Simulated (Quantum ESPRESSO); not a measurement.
# Magnetic state of SrCo2As2 from several starts

Does SrCo2As2 prefer parallel or opposed moments?

Calculated with Quantum ESPRESSO 7.5; PBEsol; plane waves with GBRV 1.5 PBEsol potentials, no spin-orbit coupling.

**1. Starting point**

Symmetry: I4/mmm, No. 139, tetragonal system. Conventional cell: a = 3.982 Å, b = 3.982 Å, c = 11.449 Å, α = 90.00°, β = 90.00°, γ = 90.00°. Sr has 8 As at 3.29 Å and 8 Co at 3.49 Å nearest. Co has 4 As at 2.30 Å and 4 Co at 2.82 Å and 4 Sr at 3.49 Å nearest. As has 4 Co at 2.30 Å and 4 Sr at 3.29 Å nearest. Farther neighbours are not listed.

The cell comes from Materials Project 2023-11-01, a database of computed structures, and need not be the stable phase.

**2. Start 1: ferro ++**

The signs are those of the starting moments on the seeded atoms, the atoms that are given a moment.

File pw.in:

```
&CONTROL
  calculation = 'scf'
  prefix = 'pwscf'
  outdir = './tmp'
  pseudo_dir = './pseudo'
  disk_io = 'nowf'
/
&SYSTEM
  ibrav = 0
  celldm(1) = 8
  nat = 5
  ntyp = 3
  ecutwfc = 40
  ecutrho = 280
  nbnd = 39
  occupations = 'smearing'
  smearing = 'fd'
  degauss = 0.00734986
  nspin = 2
  starting_magnetization(1) = 0
  starting_magnetization(2) = 0.1176
  starting_magnetization(3) = 0
/
&ELECTRONS
  conv_thr = 1d-08
  electron_maxstep = 150
  mixing_beta = 0.3
/
ATOMIC_SPECIES
Sr     87.6200 sr_pbesol_v1.uspp.F.UPF
Co     58.9332 co_pbesol_v1.2.uspp.F.UPF
As     74.9216 as_pbesol_v1.uspp.F.UPF
CELL_PARAMETERS alat
  -0.4702482591330    0.4702482591330    1.3521848313658
   0.4702482591330   -0.4702482591330    1.3521848313658
   0.4702482591330    0.4702482591330   -1.3521848313658
ATOMIC_POSITIONS crystal
Sr      0.0000000000    0.0000000000    0.0000000000
Co      0.7500000000    0.2500000000    0.5000000000
Co      0.2500000000    0.7500000000    0.5000000000
As      0.3513547100    0.3513547100    0.0000000000
As      0.6486452900    0.6486452900    0.0000000000
K_POINTS automatic
12 12 12 0 0 0
```

Started as:

```console
> OMP_NUM_THREADS=1 mpirun -n 4 pw.x -nk 4 -in pw.in > pw.out
```

What it wrote:

```text
Program PWSCF v.7.5 starts

     Message from routine setup:
     using ibrav=0 with symmetry is DISCOURAGED, use correct ibrav instead

     K-points division:     npool     =       4
     Subspace diagonalization in iterative solution of the eigenvalue problem:

     G-vector sticks info
     --------------------
     sticks:   dense  smooth     PW     G-vecs:    dense   smooth      PW
     Sum        2573    1471    525                48449    20951    4441

     Using Slab Decomposition

     bravais-lattice index     =            0
     lattice parameter (alat)  =       8.0000  a.u.
     unit-cell volume          =     612.3792 (a.u.)^3
     number of atoms/cell      =            5
     number of atomic types    =            3
     number of electrons       =        54.00
     number of Kohn-Sham states=           39
     kinetic-energy cutoff     =      40.0000  Ry
     charge density cutoff     =     280.0000  Ry
     scf convergence threshold =      1.0E-08
     mixing beta               =       0.3000
     number of iterations used =            8  plain     mixing
     Exchange-correlation= SLA  PW   PSX  PSC
                           (   1   4  10   8   0   0   0)

     celldm(1)=   8.000000  celldm(2)=   0.000000  celldm(3)=   0.000000
     celldm(4)=   0.000000  celldm(5)=   0.000000  celldm(6)=   0.000000

     crystal axes: (cart. coord. in units of alat)
               a(1) = (  -0.470248   0.470248   1.352185 )
               a(2) = (   0.470248  -0.470248   1.352185 )
               a(3) = (   0.470248   0.470248  -1.352185 )

     reciprocal axes: (cart. coord. in units 2 pi/alat)
               b(1) = ( -0.000000  1.063268  0.369772 )
               b(2) = (  1.063268 -0.000000  0.369772 )
               b(3) = (  1.063268  1.063268  0.000000 )

     PseudoPot. # 1 for Sr read from file:
     sr_pbesol_v1.uspp.F.UPF
     Pseudo is Ultrasoft + core correction, Zval = 10.0
     Generated by new atomic code, or converted to UPF format
     Using radial grid of  883 points,  6 beta functions with:
                l(1) =   0
                l(2) =   0
                l(3) =   1
                l(4) =   1
                l(5) =   2
                l(6) =   2
     Q(r) pseudized with  6 coefficients,  rinner =    1.400   1.400   1.400
                                                       1.400   1.400

     PseudoPot. # 2 for Co read from file:
     co_pbesol_v1.2.uspp.F.UPF
     Pseudo is Ultrasoft + core correction, Zval = 17.0
     Generated by new atomic code, or converted to UPF format
     Using radial grid of  863 points,  6 beta functions with:
                l(1) =   0
                l(2) =   0
                l(3) =   1
                l(4) =   1
                l(5) =   2
                l(6) =   2
     Q(r) pseudized with  8 coefficients,  rinner =    1.200   1.200   1.200
                                                       1.200   1.200

     PseudoPot. # 3 for As read from file:
     as_pbesol_v1.uspp.F.UPF
     Pseudo is Ultrasoft + core correction, Zval =  5.0
     Generated by new atomic code, or converted to UPF format
     Using radial grid of  875 points,  6 beta functions with:
                l(1) =   0
                l(2) =   0
                l(3) =   1
                l(4) =   1
                l(5) =   2
                l(6) =   2
     Q(r) pseudized with  8 coefficients,  rinner =    1.300   1.300   1.300
                                                       1.300   1.300

     atomic species   valence    mass     pseudopotential
     Sr               10.00    87.62000     Sr( 1.00)
     Co               17.00    58.93320     Co( 1.00)
     As                5.00    74.92160     As( 1.00)

     Starting magnetic structure
     atomic species   magnetization
     Sr              0.000
     Co              0.118
     As              0.000

     16 Sym. Ops., with inversion, found

   Cartesian axes

     site n.     atom                  positions (alat units)
         1        Sr     tau(   1) = (   0.0000000   0.0000000   0.0000000  )
         2        Co     tau(   2) = (  -0.0000000   0.4702483   0.6760924  )
         3        Co     tau(   3) = (   0.4702483  -0.0000000   0.6760924  )
         4        As     tau(   4) = (  -0.0000000  -0.0000000   0.9501930  )
         5        As     tau(   5) = (   0.0000000   0.0000000   1.7541766  )

     number of k points=   163  Fermi-Dirac smearing, width (Ry)=  0.0073

     Number of k-points >= 100: set verbosity='high' to print them.

     Dense  grid:    48449 G-vectors     FFT dimensions: (  72,  72,  72)

     Smooth grid:    20951 G-vectors     FFT dimensions: (  50,  50,  50)

     Check: negative core charge=   -0.000012
     Generating pointlists ...
     new r_m :   0.3205 (alat units)  2.5644 (a.u.) for type    1
     new r_m :   0.2245 (alat units)  1.7962 (a.u.) for type    2
     new r_m :   0.2245 (alat units)  1.7962 (a.u.) for type    3

     Initial potential from superposition of free atoms

     starting charge      51.9688, renormalised to      54.0000

     negative rho (up, down):  3.319E-02 3.319E-02
     Starting wfcs are   47 randomized atomic wfcs

     Self-consistent Calculation

     iteration #  1     ecut=    40.00 Ry     beta= 0.30
     Davidson diagonalization with overlap
     ethr =  1.00E-02,  avg # of iterations =  3.3

     negative rho (up, down):  3.250E-02 3.250E-02

     total energy              =    -739.47493538 Ry
     estimated scf accuracy    <      19.92004883 Ry

     total magnetization       =     2.05 Bohr mag/cell
     absolute magnetization    =     2.74 Bohr mag/cell

     iteration #  2     ecut=    40.00 Ry     beta= 0.30
     Davidson diagonalization with overlap
     ethr =  1.00E-02,  avg # of iterations =  3.0

     negative rho (up, down):  3.225E-02 3.225E-02

     total energy              =    -745.59041356 Ry
     estimated scf accuracy    <      27.79732029 Ry

     total magnetization       =     0.17 Bohr mag/cell
     absolute magnetization    =     0.23 Bohr mag/cell

     iteration #  3     ecut=    40.00 Ry     beta= 0.30
     Davidson diagonalization with overlap
     ethr =  1.00E-02,  avg # of iterations =  2.0

     negative rho (up, down):  3.216E-02 3.216E-02

     total energy              =    -746.07555113 Ry
     estimated scf accuracy    <       3.08195673 Ry

     total magnetization       =     0.83 Bohr mag/cell
     absolute magnetization    =     1.07 Bohr mag/cell

     [... further iterations left out ...]

     iteration # 14     ecut=    40.00 Ry     beta= 0.30
     Davidson diagonalization with overlap
     ethr =  1.43E-08,  avg # of iterations =  1.9

     negative rho (up, down):  3.295E-02 3.296E-02

     total energy              =    -746.79315293 Ry
     estimated scf accuracy    <       0.00000372 Ry

     total magnetization       =     1.07 Bohr mag/cell
     absolute magnetization    =     1.18 Bohr mag/cell

     iteration # 15     ecut=    40.00 Ry     beta= 0.30
     Davidson diagonalization with overlap
     ethr =  6.89E-09,  avg # of iterations =  1.7

     negative rho (up, down):  3.295E-02 3.296E-02

     total energy              =    -746.79315410 Ry
     estimated scf accuracy    <       0.00000069 Ry

     total magnetization       =     1.07 Bohr mag/cell
     absolute magnetization    =     1.17 Bohr mag/cell

     iteration # 16     ecut=    40.00 Ry     beta= 0.30
     Davidson diagonalization with overlap
     ethr =  1.27E-09,  avg # of iterations =  3.6

     negative rho (up, down):  3.295E-02 3.296E-02

     total energy              =    -746.79315443 Ry
     estimated scf accuracy    <       0.00000009 Ry

     total magnetization       =     1.06 Bohr mag/cell
     absolute magnetization    =     1.16 Bohr mag/cell

     iteration # 17     ecut=    40.00 Ry     beta= 0.30
     Davidson diagonalization with overlap
     ethr =  1.65E-10,  avg # of iterations =  3.5

     negative rho (up, down):  3.295E-02 3.296E-02

     Magnetic moment per site  (integrated on atomic sphere of radius R)
     atom   1 (R=0.321)  charge=  8.2890  magn=  0.0109
     atom   2 (R=0.225)  charge= 15.2621  magn=  0.5197
     atom   3 (R=0.225)  charge= 15.2621  magn=  0.5197
     atom   4 (R=0.225)  charge=  2.3807  magn= -0.0018
     atom   5 (R=0.225)  charge=  2.3807  magn= -0.0018

     End of self-consistent calculation

     Number of k-points >= 100: set verbosity='high' to print the bands.

     the Fermi energy is    11.3734 ev

!    total energy              =    -746.79315448 Ry
     estimated scf accuracy    <          3.5E-09 Ry
     smearing contrib. (-TS)   =      -0.00855925 Ry
     internal energy E=F+TS    =    -746.78459523 Ry

     The total energy is F=E-TS. E is the sum of the following terms:
     one-electron contribution =    -570.05330963 Ry
     hartree contribution      =     308.75307260 Ry
     xc contribution           =    -145.72762203 Ry
     ewald contribution        =    -339.75673617 Ry

     total magnetization       =     1.06 Bohr mag/cell
     absolute magnetization    =     1.16 Bohr mag/cell

     convergence has been achieved in  17 iterations

=------------------------------------------------------------------------------=
   JOB DONE.
=------------------------------------------------------------------------------=
```

The job ended after 6.9 min (4 MPI ranks of Intel Xeon at 2.70GHz, shared host; peak memory 1.1 GiB).

Spin moment in the atom's sphere by atom:

```
atom  spin moment in the atom's sphere (μB)
 Sr1                                  0.011
 Co2                                  0.520
 Co3                                  0.520
 As4                                 -0.002
 As5                                 -0.002
```

This step gave:

```yaml
smearing_term_ts: 0.1165 eV
magnetization: 1.064 μB
absolute_magnetization: 1.164 μB
final_state: ferromagnetic
```

**3. Run 2 (antiferro +−)**

Edit pw.in of step 2 so:

```diff
@@ -11,6 +11,6 @@
   nat = 5
-  ntyp = 3
+  ntyp = 4
   ecutwfc = 40
   ecutrho = 280
-  nbnd = 39
+  nbnd = 37
   occupations = 'smearing'
@@ -21,3 +21,4 @@
   starting_magnetization(2) = 0.1176
-  starting_magnetization(3) = 0
+  starting_magnetization(3) = -0.1176
+  starting_magnetization(4) = 0
 /
@@ -30,3 +31,4 @@
 Sr     87.6200 sr_pbesol_v1.uspp.F.UPF
-Co     58.9332 co_pbesol_v1.2.uspp.F.UPF
+Co1    58.9332 co_pbesol_v1.2.uspp.F.UPF
+Co2    58.9332 co_pbesol_v1.2.uspp.F.UPF
 As     74.9216 as_pbesol_v1.uspp.F.UPF
@@ -38,4 +40,4 @@
 Sr      0.0000000000    0.0000000000    0.0000000000
-Co      0.7500000000    0.2500000000    0.5000000000
-Co      0.2500000000    0.7500000000    0.5000000000
+Co1     0.7500000000    0.2500000000    0.5000000000
+Co2     0.2500000000    0.7500000000    0.5000000000
 As      0.3513547100    0.3513547100    0.0000000000
```

What it wrote:

```text
[banner, memory and clock lines left out]
Program PWSCF v.7.5 starts

     Message from routine setup:
     using ibrav=0 with symmetry is DISCOURAGED, use correct ibrav instead

     bravais-lattice index     =            0
     lattice parameter (alat)  =       8.0000  a.u.
     unit-cell volume          =     612.3792 (a.u.)^3
     number of atoms/cell      =            5
     number of atomic types    =            4
     number of electrons       =        54.00
     number of Kohn-Sham states=           37
     kinetic-energy cutoff     =      40.0000  Ry
     charge density cutoff     =     280.0000  Ry
     scf convergence threshold =      1.0E-08
     mixing beta               =       0.3000
     number of iterations used =            8  plain     mixing
     Exchange-correlation= SLA  PW   PSX  PSC
                           (   1   4  10   8   0   0   0)

     celldm(1)=   8.000000  celldm(2)=   0.000000  celldm(3)=   0.000000
     celldm(4)=   0.000000  celldm(5)=   0.000000  celldm(6)=   0.000000

     crystal axes: (cart. coord. in units of alat)
               a(1) = (  -0.470248   0.470248   1.352185 )
               a(2) = (   0.470248  -0.470248   1.352185 )
               a(3) = (   0.470248   0.470248  -1.352185 )

     reciprocal axes: (cart. coord. in units 2 pi/alat)
               b(1) = ( -0.000000  1.063268  0.369772 )
               b(2) = (  1.063268 -0.000000  0.369772 )
               b(3) = (  1.063268  1.063268  0.000000 )

     PseudoPot. # 1 for Sr read from file:
     sr_pbesol_v1.uspp.F.UPF
     Pseudo is Ultrasoft + core correction, Zval = 10.0

     PseudoPot. # 2 for Co read from file:
     co_pbesol_v1.2.uspp.F.UPF
     Pseudo is Ultrasoft + core correction, Zval = 17.0

     PseudoPot. # 3 for Co read from file:
     co_pbesol_v1.2.uspp.F.UPF
     Pseudo is Ultrasoft + core correction, Zval = 17.0

     PseudoPot. # 4 for As read from file:
     as_pbesol_v1.uspp.F.UPF
     Pseudo is Ultrasoft + core correction, Zval =  5.0

     atomic species   valence    mass     pseudopotential
     Sr               10.00    87.62000     Sr( 1.00)
     Co1              17.00    58.93320     Co( 1.00)
     Co2              17.00    58.93320     Co( 1.00)
     As                5.00    74.92160     As( 1.00)

     Starting magnetic structure
     atomic species   magnetization
     Sr              0.000
     Co1             0.118
     Co2            -0.118
     As              0.000

      8 Sym. Ops. (no inversion) found

   Cartesian axes

     site n.     atom                  positions (alat units)
         1        Sr     tau(   1) = (   0.0000000   0.0000000   0.0000000  )
         2        Co1    tau(   2) = (  -0.0000000   0.4702483   0.6760924  )
         3        Co2    tau(   3) = (   0.4702483  -0.0000000   0.6760924  )
         4        As     tau(   4) = (  -0.0000000  -0.0000000   0.9501930  )
         5        As     tau(   5) = (   0.0000000   0.0000000   1.7541766  )

     number of k points=   163  Fermi-Dirac smearing, width (Ry)=  0.0073

     Number of k-points >= 100: set verbosity='high' to print them.

     Dense  grid:    48449 G-vectors     FFT dimensions: (  72,  72,  72)

     Smooth grid:    20951 G-vectors     FFT dimensions: (  50,  50,  50)

     Check: negative core charge=   -0.000012
     Generating pointlists ...
     new r_m :   0.3205 (alat units)  2.5644 (a.u.) for type    1
     new r_m :   0.2245 (alat units)  1.7962 (a.u.) for type    2
     new r_m :   0.2245 (alat units)  1.7962 (a.u.) for type    3
     new r_m :   0.2245 (alat units)  1.7962 (a.u.) for type    4

     Initial potential from superposition of free atoms

     starting charge      51.9688, renormalised to      54.0000

     negative rho (up, down):  3.319E-02 3.319E-02
     Starting wfcs are   47 randomized atomic wfcs

     Self-consistent Calculation

     iteration #  1     ecut=    40.00 Ry     beta= 0.30
     Davidson diagonalization with overlap
     ethr =  1.00E-02,  avg # of iterations =  3.1

     negative rho (up, down):  3.249E-02 3.250E-02

     total energy              =    -739.87753718 Ry
     estimated scf accuracy    <      19.04646943 Ry

     total magnetization       =    -0.00 Bohr mag/cell
     absolute magnetization    =     2.80 Bohr mag/cell

     iteration #  2     ecut=    40.00 Ry     beta= 0.30
     Davidson diagonalization with overlap
     ethr =  1.00E-02,  avg # of iterations =  3.0

     negative rho (up, down):  3.225E-02 3.225E-02

     total energy              =    -745.53262256 Ry
     estimated scf accuracy    <      26.85332271 Ry

     total magnetization       =    -0.00 Bohr mag/cell
     absolute magnetization    =     0.23 Bohr mag/cell

     [... further iterations left out ...]

     iteration # 22     ecut=    40.00 Ry     beta= 0.30
     Davidson diagonalization with overlap
     ethr =  4.17E-10,  avg # of iterations =  2.7

     negative rho (up, down):  3.295E-02 3.295E-02

     total energy              =    -746.79143065 Ry
     estimated scf accuracy    <       0.00000004 Ry

     total magnetization       =    -0.00 Bohr mag/cell
     absolute magnetization    =     0.00 Bohr mag/cell

     iteration # 23     ecut=    40.00 Ry     beta= 0.30
     Davidson diagonalization with overlap
     ethr =  6.94E-11,  avg # of iterations =  2.7

     negative rho (up, down):  3.295E-02 3.295E-02

     Magnetic moment per site  (integrated on atomic sphere of radius R)
     atom   1 (R=0.321)  charge=  8.2887  magn= -0.0000
     atom   2 (R=0.225)  charge= 15.2649  magn= -0.0002
     atom   3 (R=0.225)  charge= 15.2650  magn= -0.0001
     atom   4 (R=0.225)  charge=  2.3796  magn=  0.0000
     atom   5 (R=0.225)  charge=  2.3796  magn=  0.0000

     End of self-consistent calculation

     Number of k-points >= 100: set verbosity='high' to print the bands.

     the Fermi energy is    11.3924 ev

!    total energy              =    -746.79143070 Ry
     estimated scf accuracy    <          6.2E-09 Ry
     smearing contrib. (-TS)   =      -0.01250756 Ry
     internal energy E=F+TS    =    -746.77892314 Ry

     The total energy is F=E-TS. E is the sum of the following terms:
     one-electron contribution =    -570.10179163 Ry
     hartree contribution      =     308.79400435 Ry
     xc contribution           =    -145.71439969 Ry
     ewald contribution        =    -339.75673617 Ry

     total magnetization       =    -0.00 Bohr mag/cell
     absolute magnetization    =     0.00 Bohr mag/cell

     convergence has been achieved in  23 iterations
```

The job ended after 8.7 min (4 MPI ranks; peak memory 1.1 GiB; 34 min of CPU time).

(Part 1 of 2 ends here.)

[Logs and program files are shortened in this print: banners, set-up blocks, solver, clock and traceback lines can be left out without a mark of their own.]

[Logs are printed without paths, hosts, clocks, repeated set-up lines and the standing remarks that a program may print on its own settings, such as how far it seeks lower states.]

[Hosts, paths, dates, database ids (printed as entryN), source tags and the programs' standing remarks are cut or masked in the printed files.]

[Where a cell is said to come from a database of computed structures, the database is the Materials Project.]
